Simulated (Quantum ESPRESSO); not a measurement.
# Cl-SiSi-Cl chair, 1 layer, stepped through the field along the normal, part 3 of 4

Wanted: a table for Cl-SiSi-Cl chair, 1 layer against the field along the normal, and what can be fitted to it.

Quantum ESPRESSO 7.5; plane-wave DFT, PBE, GBRV ultrasoft pseudopotentials.

So far. Step 2 (Variable-cell relaxation of the reference):  The last row is no step: it is a fresh SCF in the final cell with a new plane-wave basis, -1 meV from the row before.

## (5) Bands along a path, 0 V/Å

Bands along a path place the edges.

Input file m0.bands.in:

```
&control
  prefix = 'm0.bands'
  outdir = './out'
  pseudo_dir = './pseudo'
  calculation = 'bands'
  tefield = .true.
  dipfield = .true.
/
&system
  ibrav = 0
  nat = 4
  ntyp = 2
  ecutwfc = 40
  ecutrho = 200
  occupations = 'smearing'
  smearing = 'fd'
  degauss = 0.002
  edir = 3
  emaxpos = 0.97
  eopreg = 0.04
  eamp = 0.0
  nbnd = 17
/
&electrons
  conv_thr = 1e-07
  mixing_beta = 0.4
  electron_maxstep = 120
  mixing_mode = 'local-TF'
/
ATOMIC_SPECIES
  Cl  35.4500  cl_pbe_v1.4.uspp.F.UPF
  Si  28.0850  si_pbe_v1.uspp.F.UPF
CELL_PARAMETERS angstrom
  3.89499389800000 0.00000000000000 0.00000000000000
  -1.94749694900000 3.37316366300000 0.00000000000000
  0.00000000000000 0.00000000000000 22.00000000000000
ATOMIC_POSITIONS crystal
  Cl  0.666666666700 0.333333333300 0.389089221700
  Si  0.666666666700 0.333333333300 0.483397378800
  Si  0.333333333300 0.666666666700 0.516602621200
  Cl  0.333333333300 0.666666666700 0.610910778300
K_POINTS crystal_b
4
  0.0000000000 0.0000000000 0.0000000000 10
  0.5000000000 0.0000000000 0.0000000000 10
  0.3333333333 0.3333333333 0.0000000000 10
  0.0000000000 0.0000000000 0.0000000000 1
```

Launch:

```bash
cp -r out/m0.scf.save out/m0.bands.save
cp out/m0.scf.xml out/m0.bands.xml
OMP_NUM_THREADS=1 mpirun -n 4 pw.x -nk 4 -in m0.bands.in > m0.bands.out
```

What it wrote:

```text
[banner, memory and clock lines left out]
Program PWSCF v.7.5 starts

          URL

     Presently no symmetry can be used with electric field

     Atomic positions and unit cell read from directory:
     ./out/m0.bands.save/

     G-vector sticks info

     bravais-lattice index     =            0
     lattice parameter (alat)  =       7.3605  a.u.
     unit-cell volume          =    1950.5787 (a.u.)^3
     number of atoms/cell      =            4
     number of atomic types    =            2
     number of electrons       =        22.00
     number of Kohn-Sham states=           17
     kinetic-energy cutoff     =      40.0000  Ry
     charge density cutoff     =     200.0000  Ry
     Exchange-correlation= SLA  PW   PBE  PBE
                           (   1   4   3   4   0   0   0)

     celldm(1)=   7.360472  celldm(2)=   0.000000  celldm(3)=   0.000000
     celldm(4)=   0.000000  celldm(5)=   0.000000  celldm(6)=   0.000000

     crystal axes: (cart. coord. in units of alat)
               a(1) = (   1.000000   0.000000   0.000000 )
               a(2) = (  -0.500000   0.866025   0.000000 )
               a(3) = (   0.000000   0.000000   5.648276 )

     reciprocal axes: (cart. coord. in units 2 pi/alat)
               b(1) = (  1.000000  0.577350 -0.000000 )
               b(2) = (  0.000000  1.154701  0.000000 )
               b(3) = (  0.000000 -0.000000  0.177045 )

     PseudoPot. # 1 for Cl read from file:
     ./pseudo/cl_pbe_v1.4.uspp.F.UPF
     Pseudo is Ultrasoft + core correction, Zval =  7.0
     Generated by new atomic code, or converted to UPF format
     Using radial grid of  909 points,  6 beta functions with:
                l(1) =   0
                l(2) =   0
                l(3) =   1
                l(4) =   1
                l(5) =   2
                l(6) =   2
     Q(r) pseudized with  8 coefficients,  rinner =    1.300   1.300   1.300
                                                       1.300   1.300

     PseudoPot. # 2 for Si read from file:
     ./pseudo/si_pbe_v1.uspp.F.UPF
     Pseudo is Ultrasoft + core correction, Zval =  4.0
     Generated by new atomic code, or converted to UPF format
     Using radial grid of  899 points,  6 beta functions with:
                l(1) =   0
                l(2) =   0
                l(3) =   1
                l(4) =   1
                l(5) =   2
                l(6) =   2
     Q(r) pseudized with  8 coefficients,  rinner =    0.900   0.900   0.900
                                                       0.900   0.900

     atomic species   valence    mass     pseudopotential
     Cl                7.00    35.45000     Cl( 1.00)
     Si                4.00    28.08500     Si( 1.00)

     No symmetry found

   Cartesian axes

     site n.     atom                  positions (alat units)
         1        Cl     tau(   1) = (   0.5000000   0.2886751   2.1976833  )
         2        Si     tau(   2) = (   0.5000000   0.2886751   2.7303617  )
         3        Si     tau(   3) = (  -0.0000000   0.5773503   2.9179141  )
         4        Cl     tau(   4) = (  -0.0000000   0.5773503   3.4505926  )

     number of k points=    31  Fermi-Dirac smearing, width (Ry)=  0.0020
                       cart. coord. in units 2pi/alat
        k(    1) = (   0.0000000   0.0000000   0.0000000), wk =   0.0645161
        k(    2) = (   0.0500000   0.0288675   0.0000000), wk =   0.0645161
        k(    3) = (   0.1000000   0.0577350   0.0000000), wk =   0.0645161
        k(    4) = (   0.1500000   0.0866025   0.0000000), wk =   0.0645161
        k(    5) = (   0.2000000   0.1154701   0.0000000), wk =   0.0645161
        k(    6) = (   0.2500000   0.1443376   0.0000000), wk =   0.0645161
        k(    7) = (   0.3000000   0.1732051   0.0000000), wk =   0.0645161
        k(    8) = (   0.3500000   0.2020726   0.0000000), wk =   0.0645161
        k(    9) = (   0.4000000   0.2309401   0.0000000), wk =   0.0645161
        k(   10) = (   0.4500000   0.2598076   0.0000000), wk =   0.0645161
        k(   11) = (   0.5000000   0.2886751   0.0000000), wk =   0.0645161
        k(   12) = (   0.4833333   0.3175426   0.0000000), wk =   0.0645161
        k(   13) = (   0.4666667   0.3464102   0.0000000), wk =   0.0645161
        k(   14) = (   0.4500000   0.3752777   0.0000000), wk =   0.0645161
        k(   15) = (   0.4333333   0.4041452   0.0000000), wk =   0.0645161
        k(   16) = (   0.4166667   0.4330127   0.0000000), wk =   0.0645161
        k(   17) = (   0.4000000   0.4618802   0.0000000), wk =   0.0645161
        k(   18) = (   0.3833333   0.4907477   0.0000000), wk =   0.0645161
        k(   19) = (   0.3666667   0.5196152   0.0000000), wk =   0.0645161
        k(   20) = (   0.3500000   0.5484828   0.0000000), wk =   0.0645161
        k(   21) = (   0.3333333   0.5773503   0.0000000), wk =   0.0645161
        k(   22) = (   0.3000000   0.5196152   0.0000000), wk =   0.0645161
        k(   23) = (   0.2666667   0.4618802   0.0000000), wk =   0.0645161
        k(   24) = (   0.2333333   0.4041452   0.0000000), wk =   0.0645161
        k(   25) = (   0.2000000   0.3464102   0.0000000), wk =   0.0645161
        k(   26) = (   0.1666667   0.2886751   0.0000000), wk =   0.0645161
        k(   27) = (   0.1333333   0.2309401   0.0000000), wk =   0.0645161
        k(   28) = (   0.1000000   0.1732051   0.0000000), wk =   0.0645161
        k(   29) = (   0.0666667   0.1154701   0.0000000), wk =   0.0645161
        k(   30) = (   0.0333333   0.0577350   0.0000000), wk =   0.0645161
        k(   31) = (   0.0000000   0.0000000   0.0000000), wk =   0.0645161

     Dense  grid:    93295 G-vectors     FFT dimensions: (  36,  36, 192)

     Smooth grid:    66713 G-vectors     FFT dimensions: (  30,  30, 180)

     The potential is recalculated from file :
     ./out/m0.bands.save/charge-density

     negative rho (up, down):  2.859E-02 0.000E+00

     Adding external electric field

     Computed dipole along edir(3) :
        Dipole                0.0000 Ry au,          0.0000 Debye
        Dipole field          0.0000 Ry au,

        Potential amp.       -0.0000 Ry
        Total length         39.9110 bohr

     Starting wfcs are   16 randomized atomic wfcs +    1 random wfcs

     Band Structure Calculation
     Davidson diagonalization with overlap

     ethr =  4.55E-10,  avg # of iterations = 59.4

     End of band structure calculation

          k = 0.0000 0.0000 0.0000 (  8381 PWs)   bands (ev):

   -18.4149 -18.2641 -12.8790  -8.6951  -6.7473  -5.4009  -5.4009  -5.1034
    -5.1034  -2.6900  -2.6900  -1.4112   0.6239   0.8378   0.8378   2.4289
     2.8865

          k = 0.0500 0.0289 0.0000 (  8397 PWs)   bands (ev):

   -18.4090 -18.2600 -12.8555  -8.6926  -6.7515  -5.4764  -5.4191  -5.1318
    -5.1092  -2.8956  -2.7309  -1.2766   0.6847   0.8663   0.9388   2.4598
     2.9119

          k = 0.1000 0.0577 0.0000 (  8373 PWs)   bands (ev):

   -18.3916 -18.2482 -12.7851  -8.6873  -6.7653  -5.6895  -5.4710  -5.2130
    -5.1266  -3.3277  -2.8391  -1.0352   0.5799   1.2243   1.2298   2.5462
     2.9868

          k = 0.1500 0.0866 0.0000 (  8369 PWs)   bands (ev):

   -18.3643 -18.2297 -12.6684  -8.6862  -6.7925  -6.0057  -5.5490  -5.3327
    -5.1549  -3.8000  -2.9836  -0.8262   0.4050   1.6536   1.8090   2.6652
     3.1055

          k = 0.2000 0.1155 0.0000 (  8341 PWs)   bands (ev):

   -18.3292 -18.2064 -12.5066  -8.7033  -6.8429  -6.3726  -5.6434  -5.4703
    -5.1918  -4.2418  -3.1366  -0.6977   0.2669   2.1784   2.4250   2.7894
     3.2456

          k = 0.2500 0.1443 0.0000 (  8355 PWs)   bands (ev):

   -18.2894 -18.1809 -12.3018  -8.7629  -6.9565  -6.6954  -5.7438  -5.6048
    -5.2334  -4.6273  -3.2799  -0.6845   0.2345   2.4496   2.7392   3.3279
     3.4284

          k = 0.3000 0.1732 0.0000 (  8353 PWs)   bands (ev):

   -18.2484 -18.1557 -12.0580  -8.8990  -7.1865  -6.8560  -5.8404  -5.7206
    -5.2752  -4.9478  -3.4034  -0.7646   0.3074   2.1574   3.2435   3.6974
     3.8412

          k = 0.3500 0.2021 0.0000 (  8337 PWs)   bands (ev):

   -18.2099 -18.1339 -11.7830  -9.1326  -7.3891  -6.9446  -5.9245  -5.8093
    -5.3129  -5.2000  -3.5023  -0.8724   0.4340   1.8355   3.5784   4.0083
     4.2130

          k = 0.4000 0.2309 0.0000 (  8315 PWs)   bands (ev):

   -18.1777 -18.1176 -11.4937  -9.4352  -7.5028  -7.0130  -5.9893  -5.8692
    -5.3825  -5.3427  -3.5741  -0.9655   0.5805   1.5407   3.7302   4.2397
     4.4755

          k = 0.4500 0.2598 0.0000 (  8316 PWs)   bands (ev):

   -18.1557 -18.1084 -11.2348  -9.7229  -7.5519  -7.0592  -6.0302  -5.9028
    -5.4933  -5.3618  -3.6175  -1.0257   0.7281   1.3005   3.7817   4.2526
     4.8112

          k = 0.5000 0.2887 0.0000 (  8316 PWs)   bands (ev):

   -18.1477 -18.1056 -11.1161  -9.8547  -7.5649  -7.0757  -6.0441  -5.9134
    -5.5306  -5.3683  -3.6320  -1.0464   0.8132   1.1838   3.7930   4.2430
     5.1735

          k = 0.4833 0.3175 0.0000 (  8312 PWs)   bands (ev):

   -18.1469 -18.1052 -11.1080  -9.8557  -7.5615  -7.0749  -6.0730  -5.9145
    -5.5261  -5.3741  -3.6767  -0.9594   0.8212   1.1889   3.7087   4.3163
     5.1906

          k = 0.4667 0.3464 0.0000 (  8304 PWs)   bands (ev):

   -18.1445 -18.1042 -11.0838  -9.8594  -7.5515  -7.0725  -6.1556  -5.9180
    -5.5138  -5.3903  -3.7934  -0.7176   0.8452   1.2039   3.5313   4.4614
     5.2383

          k = 0.4500 0.3753 0.0000 (  8308 PWs)   bands (ev):

   -18.1407 -18.1026 -11.0437  -9.8673  -7.5350  -7.0693  -6.2817  -5.9248
    -5.4961  -5.4139  -3.9480  -0.3610   0.8853   1.2280   3.3240   4.6132
     5.2804

          k = 0.4333 0.4041 0.0000 (  8302 PWs)   bands (ev):

   -18.1357 -18.1006 -10.9876  -9.8821  -7.5122  -7.0660  -6.4372  -5.9357
    -5.4751  -5.4401  -4.1129   0.0714   0.9450   1.2596   3.1076   4.7372
     5.3178

          k = 0.4167 0.4330 0.0000 (  8304 PWs)   bands (ev):

   -18.1298 -18.0986 -10.9160  -9.9077  -7.4835  -7.0640  -6.6065  -5.9517
    -5.4637  -5.4527  -4.2714   0.5331   1.0453   1.2961   2.8932   4.7896
     5.3029

          k = 0.4000 0.4619 0.0000 (  8316 PWs)   bands (ev):

   -18.1233 -18.0968 -10.8291  -9.9486  -7.4495  -7.0646  -6.7737  -5.9723
    -5.4800  -5.4314  -4.4140   0.8806   1.3127   1.3331   2.6902   4.7301
     5.0763

          k = 0.3833 0.4907 0.0000 (  8306 PWs)   bands (ev):

   -18.1166 -18.0957 -10.7275 -10.0094  -7.4116  -7.0695  -6.9233  -5.9952
    -5.4859  -5.4149  -4.5338   1.0257   1.3633   1.8230   2.5095   4.5610
     4.7209

          k = 0.3667 0.5196 0.0000 (  8296 PWs)   bands (ev):

   -18.1101 -18.0955 -10.6116 -10.0941  -7.3733  -7.0797  -7.0410  -6.0165
    -5.4807  -5.4082  -4.6241   1.1192   1.3750   2.3649   2.4154   4.3200
     4.3481

          k = 0.3500 0.5485 0.0000 (  8278 PWs)   bands (ev):

   -18.1044 -18.0967 -10.4823 -10.2047  -7.3437  -7.1105  -7.0958  -6.0319
    -5.4648  -5.4159  -4.6792   1.2044   1.3533   2.2727   3.0346   3.9852
     4.0441

          k = 0.3333 0.5774 0.0000 (  8280 PWs)   bands (ev):

   -18.0997 -18.0997 -10.3405 -10.3405  -7.3346  -7.1171  -7.1171  -6.0376
    -5.4391  -5.4391  -4.6971   1.2889   1.2889   2.2425   3.5450   3.7563
     3.7563

          k = 0.3000 0.5196 0.0000 (  8290 PWs)   bands (ev):

   -18.1122 -18.0952 -10.6731 -10.0254  -7.3281  -7.1677  -6.9992  -6.0119
    -5.5132  -5.3629  -4.6379   1.0625   1.4639   2.3337   2.9577   3.1922
     4.8727

          k = 0.2667 0.4619 0.0000 (  8307 PWs)   bands (ev):

   -18.1349 -18.0989 -11.0508  -9.6825  -7.2709  -7.2066  -6.8064  -5.9331
    -5.5803  -5.2578  -4.4933   0.7855   1.6482   2.3910   2.5042   2.7117
     5.1343

          k = 0.2333 0.4041 0.0000 (  8337 PWs)   bands (ev):

   -18.1678 -18.1118 -11.4336  -9.3402  -7.1987  -7.1752  -6.5751  -5.8047
    -5.6097  -5.1250  -4.2929   0.4992   1.7312   2.0372   2.1929   2.8330
     4.6505

          k = 0.2000 0.3464 0.0000 (  8331 PWs)   bands (ev):

   -18.2095 -18.1330 -11.7937  -9.0427  -7.1010  -7.0645  -6.3281  -5.6389
    -5.5922  -4.9555  -4.0474   0.2105   1.4151   1.8119   2.2064   3.1106
     4.1658

          k = 0.1667 0.2887 0.0000 (  8343 PWs)   bands (ev):

   -18.2566 -18.1604 -12.1139  -8.8352  -6.9580  -6.8777  -6.0855  -5.5314
    -5.4635  -4.7240  -3.7635  -0.0797   1.1109   1.4909   2.4800   3.3326
     3.7457

          k = 0.1333 0.2309 0.0000 (  8377 PWs)   bands (ev):

   -18.3047 -18.1905 -12.3842  -8.7276  -6.8705  -6.5372  -5.8586  -5.4412
    -5.3148  -4.3980  -3.4568  -0.3692   0.9003   1.2265   2.7060   3.2831
     3.3916

          k = 0.1000 0.1732 0.0000 (  8375 PWs)   bands (ev):

   -18.3488 -18.2193 -12.5987  -8.6899  -6.8090  -6.1404  -5.6588  -5.3377
    -5.2100  -3.9681  -3.1581  -0.6566   0.7922   1.0140   2.4950   2.7136
     3.1773

          k = 0.0667 0.1155 0.0000 (  8371 PWs)   bands (ev):

   -18.3841 -18.2431 -12.7539  -8.6860  -6.7718  -5.7684  -5.5095  -5.2307
    -5.1451  -3.4600  -2.9089  -0.9468   0.7768   0.8512   1.6331   2.5814
     3.0199

          k = 0.0333 0.0577 0.0000 (  8385 PWs)   bands (ev):

   -18.4070 -18.2587 -12.8477  -8.6919  -6.7530  -5.5001  -5.4262  -5.1399
    -5.1122  -2.9527  -2.7460  -1.2401   0.7229   0.8136   1.0156   2.4699
     2.9203

          k = 0.0000 0.0000 0.0000 (  8381 PWs)   bands (ev):

   -18.4149 -18.2641 -12.8790  -8.6951  -6.7473  -5.4009  -5.4009  -5.1034
    -5.1034  -2.6900  -2.6900  -1.4112   0.6239   0.8378   0.8378   2.4289
     2.8865

     XML data file, pseudopotentials, collected wavefunctions

                                        0.00s GPU  (     472 calls)
```

It took 23 s on 4 MPI ranks of Intel Xeon Platinum 8375C at 2.90GHz (Ice Lake), shared host; peak memory 0.39 GiB.

Band numbers count within the set of bands kept for display. Electronic bands along the path, in eV, zero at the highest filled level of the SCF mesh; v1 is the highest filled band, c1 the lowest empty one:

```tsv
point	v4	v3	v2	v1	c1	c2	c3	c4
Γ	-2.41	-2.41	0.00	0.00	1.28	3.31	3.53	3.53
halfway	-2.92	-2.54	-1.94	-0.59	2.01	2.92	5.14	5.43
M	-3.22	-2.84	-2.68	-0.94	1.64	3.50	3.87	6.48
halfway	-3.26	-2.77	-2.76	-1.58	3.22	3.74	3.99	5.58
K	-3.35	-2.75	-2.75	-2.01	3.98	3.98	4.93	6.23
halfway	-2.84	-2.77	-2.03	-1.07	2.61	3.80	4.18	5.17
Γ	-2.41	-2.41	0.00	0.00	1.28	3.31	3.53	3.53
```

Along this path the valence top lies at Γ and the conduction bottom at Γ.

## (6) Ground state, 0.05 V/Å

Input file m1.scf.in:

```
&control
  prefix = 'm1.scf'
  outdir = './out'
  pseudo_dir = './pseudo'
  calculation = 'scf'
  tprnfor = .true.
  tefield = .true.
  dipfield = .true.
/
&system
  ibrav = 0
  nat = 4
  ntyp = 2
  ecutwfc = 40
  ecutrho = 200
  occupations = 'smearing'
  smearing = 'fd'
  degauss = 0.002
  edir = 3
  emaxpos = 0.97
  eopreg = 0.04
  eamp = 0.00097235
  nbnd = 17
/
&electrons
  conv_thr = 1e-09
  mixing_beta = 0.4
  electron_maxstep = 120
  mixing_mode = 'plain'
  startingpot = 'file'
/
ATOMIC_SPECIES
  Cl  35.4500  cl_pbe_v1.4.uspp.F.UPF
  Si  28.0850  si_pbe_v1.uspp.F.UPF
CELL_PARAMETERS angstrom
  3.89499389800000 0.00000000000000 0.00000000000000
  -1.94749694900000 3.37316366300000 0.00000000000000
  0.00000000000000 0.00000000000000 22.00000000000000
ATOMIC_POSITIONS crystal
  Cl  0.666666666700 0.333333333300 0.389089221700
  Si  0.666666666700 0.333333333300 0.483397378800
  Si  0.333333333300 0.666666666700 0.516602621200
  Cl  0.333333333300 0.666666666700 0.610910778300
K_POINTS automatic
  12 12 1 0 0 0
```

Launch:

```bash
cp -r out/m0.scf.save out/m1.scf.save
OMP_NUM_THREADS=1 mpirun -n 4 pw.x -nk 4 -in m1.scf.in > m1.scf.out
```

What it wrote:

```text
[banner, memory and clock lines left out]
Program PWSCF v.7.5 starts
[...]
number of electrons       =        22.00
     number of Kohn-Sham states=           17
     kinetic-energy cutoff     =      40.0000  Ry
     charge density cutoff     =     200.0000  Ry
[...]
number of k points=    74  Fermi-Dirac smearing, width (Ry)=  0.0020
[...]
Dense  grid:    93295 G-vectors     FFT dimensions: (  36,  36, 192)
[...]
The initial density is read from file :
[...]
negative rho (up, down):  2.859E-02 0.000E+00
[...]
Starting wfcs are   16 randomized atomic wfcs +    1 random wfcs
[...]
negative rho (up, down):  2.862E-02 0.000E+00
[...]
estimated scf accuracy    <       0.00098877 Ry
[...]
negative rho (up, down):  2.862E-02 0.000E+00
[...]
estimated scf accuracy    <       0.00185326 Ry
[...]
negative rho (up, down):  2.862E-02 0.000E+00
[...]
estimated scf accuracy    <       0.00000192 Ry
[...]
negative rho (up, down):  2.861E-02 0.000E+00
[...]
estimated scf accuracy    <       0.00000021 Ry
[...]
negative rho (up, down):  2.860E-02 0.000E+00
[...]
estimated scf accuracy    <       0.00000002 Ry
[...]
negative rho (up, down):  2.859E-02 0.000E+00
[...]
estimated scf accuracy    <          2.7E-09 Ry
[...]
negative rho (up, down):  2.859E-02 0.000E+00
[...]
Computed dipole along edir(3) :
        Dipole                0.0386 Ry au,          0.0982 Debye
        Dipole field          0.0002 Ry au,
        E field amplitude [Ha a.u.]:  9.7235E-04
        Potential amp.        0.0577 Ry
        Total length         39.9110 bohr
[...]
the Fermi energy is    -2.0069 ev
!    total energy              =     -85.97377246 Ry
     estimated scf accuracy    <          4.2E-10 Ry
     smearing contrib. (-TS)   =      -0.00000000 Ry
     internal energy E=F+TS    =     -85.97377246 Ry
[...]
one-electron contribution =    -427.91243292 Ry
     hartree contribution      =     217.96349510 Ry
     xc contribution           =     -27.47383107 Ry
     ewald contribution        =     151.44906196 Ry
     electric field correction =      -0.00006553 Ry
     convergence has been achieved in   7 iterations
     negative rho (up, down):  2.859E-02 0.000E+00
[...]
Total force =     0.004261     Total SCF correction =     0.000024
[...]
```

Elapsed: 64 s, on 4 MPI ranks; peak memory 0.76 GiB.

Numbers from this step:

```
free energy                          : -1169.7328 eV
Fermi energy                         : -2.007 eV
dipole along the normal              : 0.02044 e·Å
valence top, on the run's zero       : -2.682 eV
conduction bottom, on the run's zero : -1.403 eV
```

[end of part 3 of 4]

[Logs are printed without paths, hosts, clocks, repeated set-up lines and the standing remarks that a program may print on its own settings, such as how far it seeks lower states.]

[Hosts, paths, dates, database ids (printed as entryN), source tags and the programs' standing remarks are cut or masked in the printed files.]

[Maps of the electrostatic potential energy from the unnamed code leave out the sawtooth potential of an applied field or a dipole correction, so their vacuum need not be flat; planar profiles and work functions include it.]
